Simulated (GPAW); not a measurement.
Records of electronic-structure calculations.

```cif
data_sb
_symmetry_space_group_name_H-M 'P 1'
_symmetry_Int_Tables_number 1
_cell_length_a 4.1115
_cell_length_b 4.1115
_cell_length_c 15.6355
_cell_angle_alpha 90.000
_cell_angle_beta 90.000
_cell_angle_gamma 120.000
_cell_volume 228.90
loop_
_atom_site_label
_atom_site_type_symbol
_atom_site_fract_x
_atom_site_fract_y
_atom_site_fract_z
_atom_site_occupancy
Sb1 Sb 0.66667 0.33333 0.44770 1
Sb2 Sb 0.33333 0.66667 0.55230 1
_calc_subject 'Antimonene monolayer: simulated STM images'
_calc_method 'GPAW, PAW setups; slab in vacuum (and 1 further level or step)'
_calc_program 'GPAW 26.7.0'
_calc_settings_of_one_run 'mode pw, cutoff 400 eV, PBE, k mesh (9, 9), fermi-dirac smearing, smearing width 0.05 eV, nbands 160, dipole on, probe 4.8 Å, height 4 Å, vac 7 Å, STM (-2, -1, 1.5) V'
_calc_cost '2 runs, 2.5 min in all on 1 thread of Arm Neoverse V2, shared host (the runs of this entry)'
_calc_notes 'The images are of Tersoff-Hamann type: an s-wave tip, no tip-sample forces, heights closer than in a microscope. The layer’s cell and atoms come from the relaxation; spin-orbit coupling and temperature are left out.'
_calc_work_function_both_faces_fermi_level_placed_in_the_gap_by_the_smearing '4.23 eV'
_calc_ionisation_energy_from_the_upper_face_highest_filled_level_on_the_mesh '4.85 eV'
_calc_electron_affinity_from_the_upper_face_lowest_empty_kohn_sham_level_on_the_mesh '3.55 eV'
_calc_dipole_along_the_normal '-4.2e-5 e Å, near the numerical noise'
_calc_corrugation_at_minus_2_v '0.374 Å'
_calc_corrugation_at_1p5_v '0.0886 Å'
```

[Logs are printed without paths, hosts, clocks, repeated set-up lines and the standing remarks that a program may print on its own settings, such as how far it seeks lower states.]

[Hosts, paths, dates, database ids (printed as entryN), source tags and the programs' standing remarks are cut or masked in the printed files.]
